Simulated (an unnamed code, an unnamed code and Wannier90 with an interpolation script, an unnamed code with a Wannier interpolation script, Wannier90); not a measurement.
An input for the unnamed code (Sb (buckled honeycomb monolayer)):

```yaml
crystal:
  lattice:
    - [3.9387743527, 0.0, 0.0]
    - [-1.9693871764, 3.4110786492, 0.0]
    - [0.0, 0.0, 26.4]
  atoms:
    - { symbol: Sb, position: [0.3333333333, 0.6666666667, 0.4687919964] }
    - { symbol: Sb, position: [0.6666666667, 0.3333333333, 0.5312080036] }
  periodic: [true, true, false]
kpoints:
  mp_grid: { grid: [6, 6, 1] }
hamiltonian:
  xc: lda
scf:
  occupations: { method: fixed }
  n_extra_bands: 173
output:
  wannier:
    kmesh: [12, 12, 1]
    projections: [{ species: Sb, l: s, shell: 5 }, { species: Sb, l: p, shell: 5 }]
    minimise: false
    seedname: w
    disentanglement: { window: [-17.05, 1.11], frozen_window: [-17.05, -1.89] }
```

```sh
dft run input.yaml --threads 16 --pin off --max-ram 29491MiB --backend cpu --events-out ev --progress --plain --runs-dir out
```

Question: Estimate wall time and host memory on 16 threads of Intel Xeon 6975P-C (Granite Rapids), shared host.

It took 18 s; on shared hardware allow 8.9 s to 36 s. Peak host memory was 4.6 GiB.

[Paths, hosts, dates, memory and timing lines, banners, echoed tables and standing remarks are left out of the program output.]

[Logs are printed without paths, hosts, clocks, repeated set-up lines and the standing remarks that a program may print on its own settings, such as how far it seeks lower states.]

[Runs of the session that timed out or met a known fault of the program may be left out.]

[Hosts, paths, dates, database ids (printed as entryN), source tags and the programs' standing remarks are cut or masked in the printed files.]
